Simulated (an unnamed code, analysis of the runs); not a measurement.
# Transmission past a defect: (2,2) C nanotube, B in place of one C, part 4 of 5

What does the defect do to the conductance?

unnamed code; DFT PBE, plane waves, PAW; relaxation of a wire's period (the session's first sound run).

So far. Step 3 (The wire at its relaxed period): At the computed energy nearest the Fermi level there are 2 channels a spin. Step 4 (Relaxation of the scattering region): The largest force component on a free atom ends at 0.023 eV/Å, under the limit of 0.07. B ends nearest to C at 1.55 Å, C at 1.55 Å and C at 1.58 Å.

**5. Transmission**

This step: DFT PBE, plane waves, PAW; transmission of a junction in a wire (unnamed code).

The cell is now read as a scatterer between two semi-infinite leads, named by two sites one period apart. The scattering states in its self-consistent potential are matched to the leads' states at each energy. One point across is taken, as for a wire in vacuum.

File input.yaml:

```yaml
crystal:
  lattice:
    - [9.512, 0.0, 0.0]
    - [0.0, 9.512, 0.0]
    - [0.0, 0.0, 23.241624588]
  atoms:
    - { symbol: C, position: [0.620001145, 0.586690418, 0.0] }
    - { symbol: C, position: [0.636341847, 0.442004633, 0.0] }
    - { symbol: C, position: [0.413309582, 0.620001145, 0.055555556] }
    - { symbol: C, position: [0.557995367, 0.636341847, 0.055555556] }
    - { symbol: C, position: [0.442004633, 0.363658153, 0.055555556] }
    - { symbol: C, position: [0.586690418, 0.379998855, 0.055555556] }
    - { symbol: C, position: [0.363658153, 0.557995367, 0.0] }
    - { symbol: C, position: [0.379998855, 0.413309582, 0.0] }
    - { symbol: C, position: [0.620001145, 0.586690418, 0.111111111] }
    - { symbol: C, position: [0.636341847, 0.442004633, 0.111111111] }
    - { symbol: C, position: [0.413309582, 0.620001145, 0.166666667] }
    - { symbol: C, position: [0.557995367, 0.636341847, 0.166666667] }
    - { symbol: C, position: [0.442004633, 0.363658153, 0.166666667] }
    - { symbol: C, position: [0.586690418, 0.379998855, 0.166666667] }
    - { symbol: C, position: [0.363658153, 0.557995367, 0.111111111] }
    - { symbol: C, position: [0.379998855, 0.413309582, 0.111111111] }
    - { symbol: C, position: [0.620001145, 0.586690418, 0.222222222] }
    - { symbol: C, position: [0.636341847, 0.442004633, 0.222222222] }
    - { symbol: C, position: [0.413309582, 0.620001145, 0.277777778] }
    - { symbol: C, position: [0.557995367, 0.636341847, 0.277777778] }
    - { symbol: C, position: [0.442004633, 0.363658153, 0.277777778] }
    - { symbol: C, position: [0.586690418, 0.379998855, 0.277777778] }
    - { symbol: C, position: [0.363658153, 0.557995367, 0.222222222] }
    - { symbol: C, position: [0.379998855, 0.413309582, 0.222222222] }
    - { symbol: C, position: [0.6191165944, 0.5866367756, 0.3338894023] }
    - { symbol: C, position: [0.6354199866, 0.4422152573, 0.3340239514] }
    - { symbol: C, position: [0.4117267096, 0.6205526445, 0.3879679329] }
    - { symbol: C, position: [0.5566607629, 0.6363979127, 0.3896837839] }
    - { symbol: C, position: [0.4392070649, 0.3652190684, 0.3899469578] }
    - { symbol: C, position: [0.5849065962, 0.3819031393, 0.39039831] }
    - { symbol: C, position: [0.3633508125, 0.5587290822, 0.3328485245] }
    - { symbol: C, position: [0.379349782, 0.4134008536, 0.3337174091] }
    - { symbol: C, position: [0.6187611333, 0.5890610142, 0.44633709] }
    - { symbol: C, position: [0.6366365052, 0.4400074825, 0.4456109423] }
    - { symbol: B, position: [0.4068034716, 0.6315025286, 0.5000143912] }
    - { symbol: C, position: [0.571317764, 0.6514103875, 0.5001277284] }
    - { symbol: C, position: [0.4356916642, 0.3680856952, 0.5001391133] }
    - { symbol: C, position: [0.5842869342, 0.3788715426, 0.5001382701] }
    - { symbol: C, position: [0.3559844554, 0.5639714925, 0.4428085506] }
    - { symbol: C, position: [0.3756526481, 0.4174100379, 0.4445625363] }
    - { symbol: C, position: [0.6194609963, 0.5889915283, 0.5538948635] }
    - { symbol: C, position: [0.6370397399, 0.440049849, 0.5546497499] }
    - { symbol: C, position: [0.4127628721, 0.6202811459, 0.6119499846] }
    - { symbol: C, position: [0.5577305439, 0.6361269944, 0.6106189624] }
    - { symbol: C, position: [0.4401241366, 0.3649245834, 0.6103924948] }
    - { symbol: C, position: [0.5857232083, 0.3820154695, 0.6100200463] }
    - { symbol: C, position: [0.3567564068, 0.563713407, 0.5572601157] }
    - { symbol: C, position: [0.3762396222, 0.4171428112, 0.5557953682] }
    - { symbol: C, position: [0.620001145, 0.586690418, 0.666666667] }
    - { symbol: C, position: [0.636341847, 0.442004633, 0.666666667] }
    - { symbol: C, position: [0.413309582, 0.620001145, 0.722222222] }
    - { symbol: C, position: [0.557995367, 0.636341847, 0.722222222] }
    - { symbol: C, position: [0.442004633, 0.363658153, 0.722222222] }
    - { symbol: C, position: [0.586690418, 0.379998855, 0.722222222] }
    - { symbol: C, position: [0.363658153, 0.557995367, 0.666666667] }
    - { symbol: C, position: [0.379998855, 0.413309582, 0.666666667] }
    - { symbol: C, position: [0.620001145, 0.586690418, 0.777777778] }
    - { symbol: C, position: [0.636341847, 0.442004633, 0.777777778] }
    - { symbol: C, position: [0.413309582, 0.620001145, 0.833333333] }
    - { symbol: C, position: [0.557995367, 0.636341847, 0.833333333] }
    - { symbol: C, position: [0.442004633, 0.363658153, 0.833333333] }
    - { symbol: C, position: [0.586690418, 0.379998855, 0.833333333] }
    - { symbol: C, position: [0.363658153, 0.557995367, 0.777777778] }
    - { symbol: C, position: [0.379998855, 0.413309582, 0.777777778] }
    - { symbol: C, position: [0.620001145, 0.586690418, 0.888888889] }
    - { symbol: C, position: [0.636341847, 0.442004633, 0.888888889] }
    - { symbol: C, position: [0.413309582, 0.620001145, 0.944444444] }
    - { symbol: C, position: [0.557995367, 0.636341847, 0.944444444] }
    - { symbol: C, position: [0.442004633, 0.363658153, 0.944444444] }
    - { symbol: C, position: [0.586690418, 0.379998855, 0.944444444] }
    - { symbol: C, position: [0.363658153, 0.557995367, 0.888888889] }
    - { symbol: C, position: [0.379998855, 0.413309582, 0.888888889] }
kpoints:
  mp_grid: { grid: [1, 1, 4] }
scf:
  occupations: { method: fermi_dirac, width: 0.05 }
hamiltonian:
  xc: pbe
output:
  transmission:
    e_range: [-1.5, 1.5]
    de: 0.05
    kmesh: [1, 1]
    reduced_basis: true
    leads: [[64, 0]]
  dos: { projected: true, e_range: [-4, 3] }
  write_potential: true
  write_density: true
  volumetric_format: npy
  elf: true
basis:
  ecutwfc: "340 eV"
```

Command:

```
$ dft run input.yaml --threads 8 --pin off --max-ram 16384MiB --backend cpu --events-out ev --progress --plain --runs-dir out
```

Numbers of over 12 decimals in the logs are rounded to 6 here.

The program printed:

```text
[...]
Crystal: 72 atoms, lattice volume = 2102.859 Å³
Basis set: ecut = 340 eV, 29909 PW (Γ)
Bands: 216, of which v1, the nominal top of the filled ones, is band 144 counted from 1 (143 counted from 0)
Symmetry: 1 space group operations
[...]
k-points: 3 of 4 (time reversal used)
[...]
SCF iter   1: F=—  HF=-17894.357718 eV  |F-HF|=—  |Δ(HF+E_count)|=         —  Δρ=8.47e-3  dr2=1.91e0  ethr=1.77e-3  ⟨swp⟩=7.0  Hψ=3292  notcnv=0  defer=137
[...]
SCF iter  11: F=-17894.259912 eV  HF=-17894.259912 eV  |F-HF|=4.00e-9  |Δ(HF+E_count)|=   7.96e-8  Δρ=6.44e-7  dr2=1.78e-8  ethr=3.48e-11  ⟨swp⟩=30.0  Hψ=5431  notcnv=0
SCF 1 converged in 11 iterations: F = -17894.259912 eV  dr2 = 1.78e-8
[...]
transmission: 4 of 40 steps passed
transmission: 15 of 40 steps passed
[...]
transmission: 40 of 40 steps passed
WARN: The output density's exchange-correlation potential varies sharply where the density is thin. Do not read a vacuum level from v_tot or v_xc, or from such a field of the output density. On a cell that repeats whose density bears no net charge and no dipole along the vacuum's axis use v_es (v_loc + v_h of the components); under efield.dipole_correction with no amplitude use v_es + v_field, which holds any externa [...]
SCF converged after 11 iterations
Free energy (F): -17894.259912 eV
[...]
Internal energy: -17894.037197 eV  (E = F + TS)
E sigma→0 (E₀):  -17894.148555 eV
Entropy (-TS):   -0.222715 eV (-3.093 meV/atom)
Fermi energy:    -0.905060 eV
[...]
--- Band table (eV) ---
  k-point 0: bands = [... 140 lower, -1.1990, -1.0820, -0.9654, -0.8343, -0.7713, -0.7265, -0.7160, -0.6663, ... 68 higher]
  k-point 1: bands = [... 140 lower, -1.1419, -1.0233, -0.9893, -0.8791, -0.8688, -0.7809, -0.5423, -0.5120, ... 68 higher]
  k-point 2: bands = [... 140 lower, -1.1049, -1.0440, -0.9689, -0.9230, -0.9084, -0.7847, -0.3232, -0.3065, ... 68 higher]
--- Transmission ---
  basis      : 641 plane waves across, 40 finite elements along
  points     : 1, standing for a mesh of 1 x 1
[...]
crystal 0  : C8, at the sites [64, 0], period 2.5824 Å, over 15.49 Å; its Hamiltonian steps by up to 15.3 meV
[...]
channels       : 2.000000e0 a spin
[...]
junction   : crystal 0 to crystal 0, -0.12 to 20.54 Å
    transmission   : 1.083932e0 a spin
[...]
```

Elapsed: 4.9 min, on 8 threads of Arm Neoverse V1, shared host; peak memory 5.6 GiB; 32 min of CPU time.

This step gave:

```
energy at zero smearing                                      : -17894.1486 eV
transmission at the energy nearest the Fermi level, one spin : 1.084
step of the lead's Hamiltonian                               : 15.3 meV
```

The transmission, one spin by energy, zero at the Fermi level:

| energy (eV) | transmission, one spin |
| --- | --- |
| -1.50 | 0.902 |
| -1.40 | 0.924 |
| -1.35 | 0.931 |
| -1.25 | 0.938 |
| -1.20 | 0.940 |
| -1.10 | 0.943 |
| -1.00 | 0.943 |
| -0.95 | 0.943 |
| -0.85 | 0.941 |
| -0.75 | 0.938 |
| -0.70 | 0.936 |
| -0.60 | 0.932 |
| -0.55 | 0.930 |
| -0.45 | 0.929 |
| -0.35 | 0.943 |
| -0.30 | 0.983 |
| -0.20 | 1.25 |
| -0.10 | 1.02 |
| -0.05 | 0.613 |
| 0.00 | 1.08 |
| 0.05 | 1.71 |
| 0.10 | 0.935 |
| 0.20 | 1.83 |
| 0.30 | 1.92 |
| 0.35 | 1.94 |
| 0.45 | 1.97 |
| 0.55 | 1.98 |
| 0.60 | 1.98 |
| 0.70 | 1.85 |
| 0.75 | 2.01 |
| 0.85 | 2.37 |
| 0.95 | 2.50 |
| 1.00 | 2.55 |
| 1.10 | 2.61 |
| 1.20 | 2.63 |
| 1.25 | 2.64 |
| 1.35 | 2.65 |
| 1.40 | 2.66 |
| 1.50 | 2.66 |

The open channels of the lead, one spin by energy, zero at the Fermi level:

energy (eV), open channels of the lead, one spin and a bar from the least value:
```
    -1.50       1.00 
    -1.40       1.00 
    -1.35       1.00 
    -1.25       1.00 
    -1.20       1.00 
    -1.10       1.00 
    -1.00       1.00 
    -0.95       1.00 
    -0.85       1.00 
    -0.75       1.00 
    -0.70       1.00 
    -0.60       1.00 
    -0.55       1.00 
    -0.45       1.00 
    -0.35       1.00 
    -0.30       1.00 
    -0.20       2.00 ###############
    -0.10       2.00 ###############
    -0.05       2.00 ###############
     0.00       2.00 ###############
     0.05       2.00 ###############
     0.10       2.00 ###############
     0.20       2.00 ###############
     0.30       2.00 ###############
     0.35       2.00 ###############
     0.45       2.00 ###############
     0.55       2.00 ###############
     0.60       2.00 ###############
     0.70       2.00 ###############
     0.75       3.00 ##############################
     0.85       3.00 ##############################
     0.95       3.00 ##############################
     1.00       3.00 ##############################
     1.10       3.00 ##############################
     1.20       3.00 ##############################
     1.25       3.00 ##############################
     1.35       3.00 ##############################
     1.40       3.00 ##############################
     1.50       3.00 ##############################
```

Projected DOS an atom over height of the atomic layer and energy from the Fermi level.  broadened by a Gaussian of 0.15 eV, since few k-points sample the long cell.

Ten even steps from '_' (0.028 states/eV) to '@' (0.556 states/eV), each cell a mean:
```
----::--------------==----------::--
--------==----====--====----==------
==================++================
--------::--::----==----::----------
::::::::::::::::--==--::::::::::::::
====--==========##%%##==========--==
++++++++++++++--==--==--++++++++++++
..::::::::::::..______..::::::::::::
____________..__________..__________
____________________________________
____________________________________
__________________..________________
......__......::..==..::......__....
--==------::==::--==------::--------
------==------::==::==::------==----
------==--==--::------::--==--==----
======--==++==============++==--====
==============++++++++++============
======++==--++##********==--==++====
******++******%%########****++++****
@@@@@@@@@@@@%%####++####%%@@@@@@@@@@
######%%######**%%**%%**####%%%%%%##
```
Columns: height of the atomic layer (Å) from 0 to 22.0; rows upwards: energy from the Fermi level (eV) from -3.98 to 1.47.

Electrostatic potential energy in the ca plane at fractional y = 0.632, with atoms of C and B within 0.2 Å of it. With pseudopotentials it is smooth inside the atoms' cores, unlike the true potential.

Ten even steps from '0' (-58 eV) to '9' (4 eV), each cell a mean:
```
99999999999999999999999999999999999999999999
99999999999999999999999999999999999999999999
99999999999999999999999999999999999999999999
99999999999999999999999999999999999999999999
99999999999999999999999999999999999999999999
99999999999999999999999999999999999999999999
99999999999999999999999999999999999999999999
89999778999987899998678999867899987789998778
68777425877852487785237667514777862378787326
64126435511653561155245103524621463463036436
72005777300477740037776103777500177761016777
85237898623789873268998657898742589884248898
86357998744789874478998557899853689985358998
72006888400588840048886103888610178871017887
73016777400677750057776103777620277772027777
88678878867887886687678657867876787787678778
99999989999998999998889999988999998999999989
99999999999999999999999999999999999999999999
99999999999999999999999999999999999999999999
99999999999999999999999999999999999999999999
99999999999999999999999999999999999999999999
99999999999999999999999999999999999999999999
99999999999999999999999999999999999999999999
99999999999999999999999999999999999999999999
```
Columns run along c (16.0 Å, from fractional 0.13 to 0.82 of the cell; values clipped at the 3rd and 97th percentile), rows up along a (9.5 Å). Atoms in or near the plane, at fractional coordinates: C at (0.17, 0.41), C at (0.17, 0.56), C at (0.28, 0.41), C at (0.28, 0.56), C at (0.39, 0.41), C at (0.39, 0.56), B at (0.50, 0.41), C at (0.50, 0.57), C at (0.61, 0.41), C at (0.61, 0.56), C at (0.72, 0.41), C at (0.72, 0.56).

Valence density in the ca plane at fractional y = 0.632, with atoms of C and B within 0.2 Å of it. It is the smooth field of the valence electrons, not physical close to the nuclei.

Ten even steps from '0' (0.0 e/Å³) to '9' (2.1 e/Å³), each cell a mean:
```
00000000000000000000000000000000000000000000
00000000000000000000000000000000000000000000
00000000000000000000000000000000000000000000
00000000000000000000000000000000000000000000
00000000000000000000000000000000000000000000
00000000000000000000000000000000000000000000
00000000000000000000000000000000000000000000
21011232111123211012332111232110123321012332
54334665433456543345665445665433356653335665
77787666777766677776678888766777766678787667
47886334788643468874335886433588743358885334
25983112598411148952113564211379621126962112
25973111498311148841012443111379621126962112
36885223688522358852223323222478732247874223
46775434677643467764444324444577753357775334
33333333333333334434443323444333333333333333
11111111111111111111221111122111111111111111
00000000000000000000000000000000000000000000
00000000000000000000000000000000000000000000
00000000000000000000000000000000000000000000
00000000000000000000000000000000000000000000
00000000000000000000000000000000000000000000
00000000000000000000000000000000000000000000
00000000000000000000000000000000000000000000
```
Columns run along c (16.0 Å, from fractional 0.13 to 0.82 of the cell), rows up along a (9.5 Å). Atoms in or near the plane, at fractional coordinates: C at (0.17, 0.41), C at (0.17, 0.56), C at (0.28, 0.41), C at (0.28, 0.56), C at (0.39, 0.41), C at (0.39, 0.56), B at (0.50, 0.41), C at (0.50, 0.57), C at (0.61, 0.41), C at (0.61, 0.56), C at (0.72, 0.41), C at (0.72, 0.56).

ELF in the ca plane at fractional y = 0.632, with atoms of C and B within 0.2 Å of it. It is the smooth field of the valence electrons, not physical close to the nuclei.

Ten even steps from '0' (0.00) to '9' (0.92), each cell a mean:
```
00000000000000000000000000000000000000000000
00000000000000000000000000000000000000000000
00000000000000000000000000000000000000000000
00000111000011100000000000000000001100000110
20001342000033310001220000122000023310001332
41002564100146520013541001354200136530003563
62014776311367641025664113666410267751025775
75346777633677763357777546877643577774357777
88679768877986897688579769957976896798689669
99469869955986896599689538968974896798489769
76137657612775772177567436756731575674047657
36775213677521257763125887312577631147774113
37885102688510258862025786311488731147874113
65236536623653562365466214644642564464146446
88359768844986884488699317977963796797379769
88778778877887887788799759987887887788788778
65456666545666664566788658987654566665456666
42113554211355421135676324775411145531113554
10001232000123210013442102343100013310001331
00000111000011100001220000121000001100000110
00000000000000000000000000000000000000000000
00000000000000000000000000000000000000000000
00000000000000000000000000000000000000000000
00000000000000000000000000000000000000000000
```
Columns run along c (16.0 Å, from fractional 0.13 to 0.82 of the cell), rows up along a (9.5 Å). Atoms in or near the plane, at fractional coordinates: C at (0.17, 0.41), C at (0.17, 0.56), C at (0.28, 0.41), C at (0.28, 0.56), C at (0.39, 0.41), C at (0.39, 0.56), B at (0.50, 0.41), C at (0.50, 0.57), C at (0.61, 0.41), C at (0.61, 0.56), C at (0.72, 0.41), C at (0.72, 0.56).

The transmission at the computed energy nearest the Fermi level is 1.08, with 2 channels a spin open in the lead. The lead's Hamiltonian steps by 15.3 meV, which the program lets pass, though it counts in the error estimate.

**6. Landauer integrals**

This step: Landauer integrals over the computed T(E), interpolated linearly between its energies (analysis of the runs above).

Conductance and thermopower are moments of T(E) over the thermal window.

Numbers from this step:

```
conductance at 300 K, interpolated from T(E) : 1.116 G₀
```

T(E) held rigid; rough near sharp steps of T(E). The conductance at 300 K by shift of the leads' level:

| shift of the leads' level (eV) | conductance at 300 K (G₀) |
| --- | --- |
| -1.150 | 0.942 |
| -1.050 | 0.943 |
| -1.000 | 0.943 |
| -0.900 | 0.942 |
| -0.850 | 0.941 |
| -0.750 | 0.938 |
| -0.650 | 0.934 |
| -0.600 | 0.932 |
| -0.500 | 0.930 |
| -0.450 | 0.931 |
| -0.350 | 0.966 |
| -0.300 | 1.04 |
| -0.200 | 1.20 |
| -0.100 | 0.987 |
| -0.050 | 0.908 |
| 0.050 | 1.33 |
| 0.100 | 1.34 |
| 0.200 | 1.76 |
| 0.300 | 1.91 |
| 0.350 | 1.94 |
| 0.450 | 1.96 |
| 0.500 | 1.97 |
| 0.600 | 1.97 |
| 0.650 | 1.95 |
| 0.750 | 2.05 |
| 0.850 | 2.35 |
| 0.900 | 2.43 |
| 1.000 | 2.54 |
| 1.050 | 2.58 |
| 1.150 | 2.62 |

(Part 4 of 5 ends here.)

[Logs are printed without paths, hosts, clocks, repeated set-up lines and the standing remarks that a program may print on its own settings, such as how far it seeks lower states.]

[Hosts, paths, dates, database ids (printed as entryN), source tags and the programs' standing remarks are cut or masked in the printed files.]
